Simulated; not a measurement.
## Electron–phonon scattering in NbNiAg in the AlB2 type

Question: is the lattice of NbNiAg in the AlB2 type stable, and if so, what are its coupling constant and resistivity?

Method: DFT PBE, scalar-relativistic, plane waves, PAW; PAW set soft_1.

The structure was built from a prototype and need not be the compound's stable phase.

## Step 1: Starting point

The structure is hexagonal, space group P-6m2 (No. 187). The conventional cell has a = 3.698 Å, b = 3.698 Å, c = 3.883 Å, α = 90.00°, β = 90.00°, γ = 120.00°. Nearest to Nb lie 6 Ni at 2.89 Å and 6 Ag at 2.89 Å. Nearest to Ag lie 3 Ni at 2.13 Å and 6 Nb at 2.89 Å. Nearest to Ni lie 3 Ag at 2.13 Å and 6 Nb at 2.89 Å. Farther neighbours are not listed.

## Step 2: Rough relaxation

Large forces or a large pressure at the start call for a first relaxation with loose thresholds.

Input file input.yaml:

```yaml
crystal:
  lattice:
    - [3.69776, 0.0, 0.0]
    - [-1.84888, 3.20235, 0.0]
    - [0.0, 0.0, 3.88265]
  atoms:
    - { symbol: Nb, position: [0.0, 0.0, 0.0] }
    - { symbol: Ag, position: [0.33333333, 0.66666667, 0.5] }
    - { symbol: Ni, position: [0.66666667, 0.33333333, 0.5] }
kpoints:
  mp_grid: { grid: [6, 6, 6] }
hamiltonian:
  xc: pbe
  pseudopotentials: { kind: paw, paw: { folder: soft_1 } }
scf:
  occupations: { method: gaussian, width: 0.1 }
output:
  forces: true
  stress: true
  eigenvalues: true
relax:
  adjacent_minimum: "off"
  f_tol: 0.05
  max_steps: 80
  cell: { stress_tol: 0.5 }
```

The run is started by

```console
$ dft run input.yaml --threads 4 --pin off --max-ram 12288MiB --backend cpu --events-out ev --progress --plain --runs-dir out
```

Numbers of over 12 decimals in the logs are rounded to 6 here.

Log:

```text
The last accepted step is kept in <dir> (removed where the run ends without a failure and the disk answers)
Engine: dft, aarch64-unknown-linux-gnu
Pseudopotentials: kind: paw
Pseudopotential: Nb, paw, valence charge 13, recommended cutoff 420 eV (normal), soft_1/Nb.paw
Pseudopotential: Ag, paw, valence charge 19, recommended cutoff 420 eV (normal), soft_1/Ag.paw
Pseudopotential: Ni, paw, valence charge 18, recommended cutoff 420 eV (normal), soft_1/Ni.paw
Functional definition: PBE
  parameter kappa = 0.804
  parameter beta = 0.066725
  exchange = pbe_x(kappa = kappa, mu = beta*pi^2/3)
  correlation = pbe_c(beta = beta)
Crystal: 3 atoms, lattice volume = 45.976 Å³
Basis set: ecut = 420 eV, 889 PW (Γ), exchange–correlation on 50×50×54 points (8 copies of the dense FFT grid, shifted against one another)
Bands: 30, of which v1, the nominal top of the filled ones, is band 25 counted from 1 (24 counted from 0)
Symmetry: 12 space group operations
Space group: P-6m2 (ITA 187), of the structure as read, at distance tolerance 3.6e-5 Å
k-points: 28 of 216 (time reversal used)
Non-local potential: Nb, projectors of the file, l = 0: 3, l = 1: 2, l = 2: 2, l = 3: 1
Non-local potential: Ag, projectors of the file, l = 0: 3, l = 1: 2, l = 2: 2, l = 3: 1
Non-local potential: Ni, projectors of the file, l = 0: 3, l = 1: 2, l = 2: 3, l = 3: 1
PAW form: soft (Blöchl's): semilocal exchange-correlation on the pseudo side does not see the compensation charge
PAW one-centre angular grid: Nb, 590 points (default); XC on 64 Gauss nodes
PAW one-centre angular grid: Ag, 590 points (default); XC on 64 Gauss nodes
PAW one-centre angular grid: Ni, 590 points (default); XC on 64 Gauss nodes
Initial density: superposition of atomic densities (chi_scale 0.1, normalization cell, long waves kept (reshape's long-wave potential 0.00 eV rms))
Initial wavefunctions: pseudopotential atomic-orbital guess
Functional: x = pbe(κ = 0.804, μ = 0.219515), c = pbe(β = 0.066725)
SCF iter   1: F=—  HF=-17983.031587 eV  |F-HF|=—  |Δ(HF+E_count)|=         —  Δρ=2.28e-1  dr2=2.60e1  ethr=3.10e-3  ⟨swp⟩=4.9  Hψ=2863  notcnv=0
preconditioner: auto → Kerker (q_TF=auto, 2.767 Å⁻¹)  [metal: Δε(μ)=0.034 eV  Ē_g=11.464 eV  σ=0.100 eV  W_gap=0.19  n_scr=20 (ndim 8)  ℏωp=31.0 eV  f_vac=0.000  D(μ)=3.67/eV (n_scr^D=52)]
SCF iter   2: F=—  HF=-17979.586296 eV  |F-HF|=—  |Δ(HF+E_count)|=    3.45e0  Δρ=7.40e-2  dr2=2.30e0  ethr=3.10e-3  ⟨swp⟩=3.0  Hψ=1987  notcnv=0  defer=9
SCF iter   3: F=—  HF=-17978.875952 eV  |F-HF|=—  |Δ(HF+E_count)|=   7.10e-1  Δρ=3.01e-2  dr2=6.54e-1  ethr=3.10e-3  ⟨swp⟩=2.1  Hψ=1512  notcnv=0  defer=9
SCF iter   4: F=—  HF=-17978.757262 eV  |F-HF|=—  |Δ(HF+E_count)|=   1.19e-1  Δρ=2.57e-2  dr2=2.37e-1  ethr=1.31e-3  ⟨swp⟩=2.1  Hψ=1315  notcnv=0  defer=9
SCF iter   5: F=—  HF=-17978.747408 eV  |F-HF|=—  |Δ(HF+E_count)|=   9.85e-3  Δρ=8.16e-3  dr2=3.07e-2  ethr=4.74e-4  ⟨swp⟩=2.1  Hψ=1170  notcnv=0  defer=4
SCF iter   6: F=—  HF=-17978.745373 eV  |F-HF|=—  |Δ(HF+E_count)|=   2.04e-3  Δρ=6.45e-3  dr2=1.92e-2  ethr=6.14e-5  ⟨swp⟩=1.0  Hψ=836  notcnv=0  defer=4
SCF iter   7: F=—  HF=-17978.744322 eV  |F-HF|=—  |Δ(HF+E_count)|=   1.05e-3  Δρ=9.47e-4  dr2=2.26e-4  ethr=3.84e-5  ⟨swp⟩=1.0  Hψ=837  notcnv=0  defer=4
SCF iter   8: F=—  HF=-17978.744275 eV  |F-HF|=—  |Δ(HF+E_count)|=   4.70e-5  Δρ=7.26e-4  dr2=2.44e-4  ethr=4.52e-7  ⟨swp⟩=2.0  Hψ=1523  notcnv=0  defer=4
SCF iter   9: F=—  HF=-17978.744258 eV  |F-HF|=—  |Δ(HF+E_count)|=   1.67e-5  Δρ=3.29e-4  dr2=5.52e-5  ethr=4.52e-7  ⟨swp⟩=1.0  Hψ=836  notcnv=0  defer=4
SCF iter  10: F=—  HF=-17978.744315 eV  |F-HF|=—  |Δ(HF+E_count)|=   5.72e-5  Δρ=6.49e-5  dr2=2.04e-6  ethr=1.10e-7  ⟨swp⟩=1.0  Hψ=836  notcnv=0  defer=4
SCF iter  11: F=-17978.744315 eV  HF=-17978.744315 eV  |F-HF|=2.81e-8  |Δ(HF+E_count)|=   1.95e-7  Δρ=1.18e-5  dr2=4.71e-8  ethr=2.00e-10  ⟨swp⟩=4.7  Hψ=3569  notcnv=0
SCF 1 converged in 11 iterations: F = -17978.744315 eV  dr2 = 4.71e-8
  greatest PAW one-centre occupation: 1.002 electrons in one spin orbital (limit 2), on the Ag atom at site 1 (counted from 0), in its partial waves of l = 0
relax step   1: F+E_penalty+E_count = -17978.74431500 eV  Δ(F+E_penalty+E_count) = +0.000e0 eV  max|allowed force component| = 1.203e-16 eV/Å  Δτ_max = 0.0000 Å  P = +30.731 GPa  Ω = 45.976 Å³  (11 SCF iters, dr2 threshold 1.00e-7 eV, accepted)
Crystal: 3 atoms, lattice volume = 49.668 Å³
Basis set: ecut = 420 eV, 985 PW (Γ), exchange–correlation on 50×50×54 points (8 copies of the dense FFT grid, shifted against one another)
Initial density: handed on by an earlier stage of this run
Initial wavefunctions: those handed on with the density
iter 1 solved again at ethr=1.04e-3 eV; its pass at ethr=3.10e-3 eV (dr2=5.19e-1 eV) is discarded
SCF iter   1: F=—  HF=-17979.844049 eV  |F-HF|=—  |Δ(HF+E_count)|=         —  Δρ=3.29e-2  dr2=5.25e-1  ethr=1.04e-3  ⟨swp⟩=1.0  Hψ=4881  notcnv=0
preconditioner: auto → Kerker (q_TF=auto, 2.731 Å⁻¹)  [metal: Δε(μ)=0.022 eV  Ē_g=5.509 eV  σ=0.100 eV  W_gap=0.12  n_scr=20 (ndim 8)  ℏωp=26.9 eV  f_vac=0.000  D(μ)=6.48/eV (n_scr^D=82)]
SCF iter   2: F=—  HF=-17979.808211 eV  |F-HF|=—  |Δ(HF+E_count)|=   3.58e-2  Δρ=1.45e-2  dr2=1.28e-1  ethr=1.04e-3  ⟨swp⟩=2.0  Hψ=930  notcnv=0
SCF iter   3: F=—  HF=-17979.795341 eV  |F-HF|=—  |Δ(HF+E_count)|=   1.29e-2  Δρ=5.10e-3  dr2=1.60e-2  ethr=2.56e-4  ⟨swp⟩=1.0  Hψ=1000  notcnv=0  defer=1
SCF iter   4: F=—  HF=-17979.794354 eV  |F-HF|=—  |Δ(HF+E_count)|=   9.86e-4  Δρ=1.47e-3  dr2=7.55e-4  ethr=3.19e-5  ⟨swp⟩=1.6  Hψ=964  notcnv=0  defer=1
SCF iter   5: F=—  HF=-17979.794271 eV  |F-HF|=—  |Δ(HF+E_count)|=   8.37e-5  Δρ=5.34e-4  dr2=1.43e-4  ethr=1.51e-6  ⟨swp⟩=2.0  Hψ=1488  notcnv=0  defer=1
SCF iter   6: F=—  HF=-17979.794219 eV  |F-HF|=—  |Δ(HF+E_count)|=   5.17e-5  Δρ=1.37e-4  dr2=1.23e-5  ethr=2.85e-7  ⟨swp⟩=2.0  Hψ=1381  notcnv=0  defer=1
SCF iter   7: F=—  HF=-17979.794217 eV  |F-HF|=—  |Δ(HF+E_count)|=   1.66e-6  Δρ=5.45e-5  dr2=9.55e-7  ethr=2.46e-8  ⟨swp⟩=2.0  Hψ=1339  notcnv=0  defer=1
SCF iter   8: F=—  HF=-17979.794217 eV  |F-HF|=—  |Δ(HF+E_count)|=   2.42e-7  Δρ=3.00e-5  dr2=3.78e-7  ethr=6.00e-10  ⟨swp⟩=7.3  Hψ=3958  notcnv=0
SCF iter   9: F=-17979.794217 eV  HF=-17979.794217 eV  |F-HF|=5.38e-9  |Δ(HF+E_count)|=   4.07e-8  Δρ=4.93e-6  dr2=9.29e-9  ethr=6.00e-10  ⟨swp⟩=4.1  Hψ=3079  notcnv=0
SCF 2 converged in 9 iterations: F = -17979.794217 eV  dr2 = 9.29e-9
[...]
relax step   5: F+E_penalty+E_count = -17981.29803191 eV  Δ(F+E_penalty+E_count) = -4.078e-1 eV  max|allowed force component| = 2.718e-17 eV/Å  Δτ_max = 0.0000 Å  P = +0.534 GPa  Ω = 48.157 Å³  energy of the carried Pulay correction = -1.867e-3 eV  (8 SCF iters, dr2 threshold 3.00e-7 eV, accepted)
relax step   6: F+E_penalty+E_count = -17981.68155580 eV  Δ(F+E_penalty+E_count) = -3.835e-1 eV  max|allowed force component| = 7.646e-17 eV/Å  Δτ_max = 0.0000 Å  P = +0.782 GPa  Ω = 46.820 Å³  energy of the carried Pulay correction = -1.230e-3 eV  (8 SCF iters, dr2 threshold 3.00e-7 eV, accepted)
relax step   7: F+E_penalty+E_count = -17981.99474148 eV  Δ(F+E_penalty+E_count) = -3.132e-1 eV  max|allowed force component| = 1.311e-17 eV/Å  Δτ_max = 0.0000 Å  P = +2.250 GPa  Ω = 45.353 Å³  energy of the carried Pulay correction = -4.902e-4 eV  (8 SCF iters, dr2 threshold 3.00e-7 eV, accepted)
relax step   8: F+E_penalty+E_count = -17982.12871477 eV  Δ(F+E_penalty+E_count) = -1.340e-1 eV  max|allowed force component| = 3.084e-18 eV/Å  Δτ_max = 0.0000 Å  P = +3.943 GPa  Ω = 44.213 Å³  energy of the carried Pulay correction = +6.328e-5 eV  (7 SCF iters, dr2 threshold 3.00e-7 eV, accepted)
relax step   9: F+E_penalty+E_count = -17982.13237233 eV  Δ(F+E_penalty+E_count) = -3.658e-3 eV  max|allowed force component| = 2.123e-17 eV/Å  Δτ_max = 0.0000 Å  P = -2.951 GPa  Ω = 45.702 Å³  energy of the carried Pulay correction = -8.550e-4 eV  (6 SCF iters, dr2 threshold 3.00e-7 eV, accepted)
relax step  10: F+E_penalty+E_count = -17982.13896137 eV  Δ(F+E_penalty+E_count) = -6.589e-3 eV  max|allowed force component| = 3.180e-18 eV/Å  Δτ_max = 0.0000 Å  P = -0.026 GPa  Ω = 45.084 Å³  energy of the carried Pulay correction = -4.672e-4 eV  (6 SCF iters, dr2 threshold 3.00e-7 eV, accepted)
relax step  11: F+E_penalty+E_count = -17982.24105745 eV  Δ(F+E_penalty+E_count) = -1.021e-1 eV  max|allowed force component| = 2.795e-18 eV/Å  Δτ_max = 0.0000 Å  P = +3.518 GPa  Ω = 45.084 Å³  stress off target by 5.37e0 GPa  SCF on the basis re-selected at this cell (its energy is not comparable with the rows above)  (7 SCF iters)
relax step  12: F+E_penalty+E_count = -17982.26157125 eV  Δ(F+E_penalty+E_count) = -2.051e-2 eV  max|allowed force component| = 7.710e-18 eV/Å  Δτ_max = 0.0000 Å  P = +1.070 GPa  Ω = 45.726 Å³  energy of the carried Pulay correction = -3.426e-4 eV  (6 SCF iters, dr2 threshold 3.00e-7 eV, accepted)
relax step  13: F+E_penalty+E_count = -17982.26333196 eV  Δ(F+E_penalty+E_count) = -1.761e-3 eV  max|allowed force component| = 4.819e-18 eV/Å  Δτ_max = 0.0000 Å  P = +0.083 GPa  Ω = 46.009 Å³  energy of the carried Pulay correction = -4.898e-4 eV  (6 SCF iters, dr2 threshold 3.00e-7 eV, accepted)
Basis set: ecut = 420 eV, 927 PW (Γ), exchange–correlation on 60×60×36 points (8 copies of the dense FFT grid, shifted against one another)
iter 1 solved again at ethr=4.10e-8 eV; its pass at ethr=3.10e-3 eV (dr2=2.05e-5 eV) is discarded
SCF iter   1: F=—  HF=-17982.263600 eV  |F-HF|=—  |Δ(HF+E_count)|=         —  Δρ=4.22e-4  dr2=1.89e-6  ethr=4.10e-8  ⟨swp⟩=3.0  Hψ=5385  notcnv=0
preconditioner: auto → none  [metal: Δε(μ)=0.063 eV  Ē_g=5.911 eV  σ=0.100 eV  W_gap=0.32  n_scr=8 (ndim 8)  ℏωp=27.9 eV  f_vac=0.000  D(μ)=3.52/eV (n_scr^D=44)]
SCF iter   2: F=—  HF=-17982.263710 eV  |F-HF|=—  |Δ(HF+E_count)|=   1.10e-4  Δρ=2.11e-4  dr2=4.86e-7  ethr=3.78e-9  ⟨swp⟩=1.0  Hψ=840  notcnv=0
SCF iter   3: F=—  HF=-17982.263762 eV  |F-HF|=—  |Δ(HF+E_count)|=   5.26e-5  Δρ=1.58e-5  dr2=5.09e-8  ethr=9.73e-10  ⟨swp⟩=1.1  Hψ=842  notcnv=0
iter 4 did not close the SCF: its close was put off for the readings that it lacked (scf_convergence_deferred on its scf_iter line)
SCF iter   4: F=-17982.263762 eV  HF=-17982.263762 eV  |F-HF|=8.60e-9  |Δ(HF+E_count)|=   7.22e-8  Δρ=2.83e-6  dr2=2.94e-10  ethr=1.02e-10  ⟨swp⟩=2.0  Hψ=1182  notcnv=0
iter 5 did not close the SCF: its close was put off for the readings that it lacked (scf_convergence_deferred on its scf_iter line)
SCF iter   5: F=-17982.263762 eV  HF=-17982.263762 eV  |F-HF|=5.09e-11  |Δ(HF+E_count)|=   8.71e-9  Δρ=4.67e-7  dr2=6.67e-11  ethr=1.00e-12  ⟨swp⟩=2.4  Hψ=1358  notcnv=0
SCF iter   6: F=-17982.263762 eV  HF=-17982.263762 eV  |F-HF|=0.00e0  |Δ(HF+E_count)|=    0.00e0  Δρ=1.02e-7  dr2=3.13e-12  ethr=1.00e-12  ⟨swp⟩=2.0  Hψ=2339  notcnv=0
SCF 14 converged in 6 iterations: F = -17982.263762 eV  dr2 = 3.13e-12
relax step  14: F+E_penalty+E_count = -17982.26376246 eV  Δ(F+E_penalty+E_count) = -4.305e-4 eV  max|allowed force component| = 5.590e-18 eV/Å  Δτ_max = 0.0000 Å  P = +0.076 GPa  Ω = 46.009 Å³  stress off target by 1.12e-1 GPa  SCF on the basis re-selected at this cell (its energy is not comparable with the rows above)  (6 SCF iters)
basis re-selected at this cell: Δ(F+E_penalty+E_count) = -4.305e-4 eV, ΔP = -0.007 GPa vs the last step (what re-selecting the basis moved, of the pressure what is left beyond the Pulay correction that the steps carried, after the strain that the cell walked since its last selection, with what the two solves' SCF thresholds leave and, on support functions, any second-order correction that the steps lacked; it is no measure of the basis error at this ecutwfc). The dense FFT grid was sized anew with the basis: this SCF ran on 30×30×18 points, the steps before it on 30×30×20, so part of this shift can come from that change (see relax.cell in the input reference). [rest of the remark cut]
SCF converged after 6 iterations
Free energy (F): -17982.263762 eV
Harris-Foulkes:  -17982.263762 eV  (|F-HF|=0.00e0)
Internal energy: -17982.246161 eV  (E = F + TS)
E sigma→0 (E₀):  -17982.254962 eV
Entropy (-TS):   -0.017601 eV (-5.867 meV/atom)
Fermi energy:    17.639687 eV
--- Per-component energies (eV) ---
  E_band       = -596.543488
  E_kinetic    = 1177.734717
  E_local      = -5987.563389  (includes V_loc(G=0)·N_el)
  E_nonlocal   = 7.667355
  E_hartree    = 2983.827115
  E_xc         = -437.877800
  E_vxc        = -547.970814  (∫ρ·V_xc dr)
  E_paw        = -8692.414074  (= ΣΔE_a)
  E_vpaw       = -1214.067139  (= ΣTr[D̂ρ^β])
  E_aug_tail   = 0.001382  (compensation charges beyond the density's cutoff)
  E_ewald      = -7033.621468
  E_smearing   = -0.017601  (= −TS)
  E_closure    = -0.000000  (closes the sum)
  Σ components = -17982.263762   (vs F -17982.263762, Δ=0.00e0)
--- Forces (eV/Å), atoms counted from 1 ---
  atom   1  Nb     0.00000000     0.00000000     0.00000000
  atom   2  Ag     0.00000000    -0.00000000     0.00000000
  atom   3  Ni     0.00000000     0.00000000     0.00000000
  max |Σ_I F_I| component: 1.39e-17 eV/Å
--- Stress (GPa, compression-positive) ---
        0.111556       0.000000       0.000000
        0.000000       0.111556      -0.000000
        0.000000      -0.000000       0.005929
  P = ⅓ Tr σ = 0.0763 GPa (0.763 kbar)
--- Band table (eV; the first three rows and the last of 28) ---
  k-point 0: bands = [... 21 lower, 16.3113, 16.5758, 16.5758, 16.8987, 16.8987, 21.2729, 21.2729, 23.0022, ... 1 higher]
  k-point 1: bands = [... 21 lower, 16.3672, 16.3672, 17.2685, 17.5683, 17.5683, 19.9400, 19.9400, 23.2280, ... 1 higher]
  k-point 2: bands = [... 21 lower, 16.0068, 16.5711, 18.7149, 18.7149, 19.0396, 19.0396, 19.4538, 23.9094, ... 1 higher]
  k-point 27: bands = [... 21 lower, 16.8684, 16.8853, 17.6197, 17.7015, 17.8672, 20.2338, 21.2709, 22.2102, ... 1 higher]
--- Relaxed structure (12 steps of the walk, 12 accepted, 2 SCFs on fresh bases) ---
  F+E_penalty+E_count = -17982.26376246 eV   max|allowed force component| = 5.590e-18 eV/Å   (the final SCF, on the basis selected at the relaxed cell)
  cell:  # Å, volume = 46.0090 Å³
    - [4.443251, 4.1383197754219613e-17, 7.205860075514034e-18]
    - [-2.221626, 3.847968, -3.602930037757014e-18]
    - [7.566161816788146e-18, 0, 2.690981]
  atoms:
    - { symbol: Nb, position: [0, 0, 0] }
    - { symbol: Ag, position: [0.333333, 0.666667, 0.500000] }
    - { symbol: Ni, position: [0.666667, 0.333333, 0.500000] }
```

Run time: 17 s. Hardware: 4 threads of Arm Neoverse V2, shared host; peak memory 0.58 GiB; 61 s of CPU time.

This run has no spin polarisation, although Ni can carry a moment.

The steps of the relaxation:

```tsv
step	energy less that of the first step (eV)	largest force component (eV/Å)	pressure (GPa)	volume (Å³)
1	0.0000	0.0000	30.73	45.98
2	-1.0499	0.0000	9.07	49.67
3	-1.6583	0.0000	3.36	49.89
4	-2.1459	0.0000	0.98	49.26
5	-2.5537	0.0000	0.53	48.16
6	-2.9372	0.0000	0.78	46.82
7	-3.2504	0.0000	2.25	45.35
8	-3.3844	0.0000	3.94	44.21
9	-3.3881	0.0000	-2.95	45.70
10	-3.3946	0.0000	-0.03	45.08
11*	-3.4967	0.0000	3.52	45.08
12	-3.5173	0.0000	1.07	45.73
13	-3.5190	0.0000	0.08	46.01
14*	-3.5194	0.0000	0.08	46.01
```

Relaxation steps marked * repeat the geometry before them on a plane-wave basis chosen anew for their cell, so energy and pressure can jump there.

The run keeps the 12 symmetry operations that it works with, so distortions that break them were not tested.

```tsv
cell as run	before	after	change
a (Å)	3.698	4.443	+20.2 %
b (Å)	3.698	4.443	+20.2 %
c (Å)	3.883	2.691	-30.7 %
volume (Å³/atom)	15.33	15.34	+0.1 %
```

The relaxed structure:

```
Nb Ag Ni
1.0
     4.44325    0.00000    0.00000
    -2.22163    3.84797    0.00000
     0.00000    0.00000    2.69098
Nb Ag Ni
1 1 1
Direct
  0.00000 0.00000 0.00000
  0.33333 0.66667 0.50000
  0.66667 0.33333 0.50000
```

Numbers from this step:

| Quantity | Value |
| --- | --- |
| pressure | 0.07635 GPa |
| volume per atom | 15.34 Å³/atom |
| metallic on mesh | yes |
| gap on the k-mesh | 0 eV |

The largest force is now zero by symmetry and the largest stress component 0.11 GPa.

## Step 3: Relaxation

The structure is brought to rest under this functional.

input.yaml, the sections that differ from step 2:

```yaml
crystal:
  lattice:
    - [4.4432510505, 0.0, 0.0]
    - [-2.2216255252, 3.8479682851, 0.0]
    - [0.0, 0.0, 2.6909814468]
  atoms:
    - { symbol: Nb, position: [0.0, 0.0, 0.0] }
    - { symbol: Ag, position: [0.3333333333, 0.6666666667, 0.5] }
    - { symbol: Ni, position: [0.6666666667, 0.3333333333, 0.5] }
kpoints:
  mp_grid: { grid: [9, 9, 12] }
relax:
  adjacent_minimum: "off"
  f_tol: 0.005
  max_steps: 80
  cell: { stress_tol: 0.05 }
# hamiltonian, scf, output: as in step 2
```

Log:

```text
[the first part of the log is left out]
  E_vxc        = -548.073317  (∫ρ·V_xc dr)
  E_paw        = -8692.239164  (= ΣΔE_a)
  E_vpaw       = -1213.779308  (= ΣTr[D̂ρ^β])
  E_aug_tail   = 0.001427  (compensation charges beyond the density's cutoff)
  E_ewald      = -7040.588167
  E_smearing   = -0.011388  (= −TS)
  E_closure    = 0.000000  (closes the sum)
  Σ components = -17982.300199   (vs F -17982.300199, Δ=0.00e0)
[...]
--- Stress (GPa, compression-positive) ---
       -0.000002       0.000000       0.000000
        0.000000      -0.000002       0.000000
        0.000000       0.000000      -0.000007
  P = ⅓ Tr σ = -0.0000 GPa (-0.000 kbar)
--- Band table (eV; the first three rows and the last of 84) ---
[...]
--- Relaxed structure (4 steps of the walk, 4 accepted, 1 SCFs on fresh bases) ---
[...]
cell:  # Å, volume = 45.8664 Å³
    - [4.431083, -2.8788597718711856e-11, 0.0]
    - [-2.215542, 3.837431, 0.0]
    - [0.0, 0.0, 2.697391]
  atoms:
    - { symbol: Nb, position: [0, 0, 0.0] }
    - { symbol: Ag, position: [0.333333, 0.666667, 0.500000] }
    - { symbol: Ni, position: [0.666667, 0.333333, 0.500000] }
```

Run time: 15 s. Hardware: 4 threads; peak memory 0.64 GiB; 57 s of CPU time.

The steps of the relaxation:

```tsv
step	energy less that of the first step (eV)	largest force component (eV/Å)	pressure (GPa)	volume (Å³)
1	0.0000	0.0000	-0.48	46.01
2	-0.0008	0.0000	0.28	45.79
3	-0.0008	0.0000	-0.10	45.89
4	-0.0009	0.0000	0.00	45.87
5	-0.0008	0.0000	0.00	45.87
```

The log counts 1 steps on a newly chosen plane-wave basis, not all of them marked here; energy and pressure can jump at such steps.

```tsv
conventional cell, symmetrised	before	after	change
a (Å)	4.443	4.431	-0.3 %
b (Å)	4.443	4.431	-0.3 %
c (Å)	2.691	2.697	+0.2 %
volume (Å³/atom)	15.34	15.29	-0.3 %
```

Final coordinates:

```
Nb Ag Ni
1.0
     4.43108    0.00000    0.00000
    -2.21554    3.83743    0.00000
     0.00000    0.00000    2.69739
Nb Ag Ni
1 1 1
Direct
  0.00000 0.00000 0.00000
  0.33333 0.66667 0.50000
  0.66667 0.33333 0.50000
```

This step gave:

```
pressure        : -3.33e-6 GPa
volume per atom : 15.29 Å³/atom
```

The largest force is now zero by symmetry and the largest stress component 6.7e-6 GPa.

(Part 1 of 4 ends here.)

[Logs are printed without paths, hosts, clocks, repeated set-up lines and the standing remarks that a program may print on its own settings, such as how far it seeks lower states.]

[Hosts, paths, dates, database ids (printed as entryN), source tags and the programs' standing remarks are cut or masked in the printed files.]
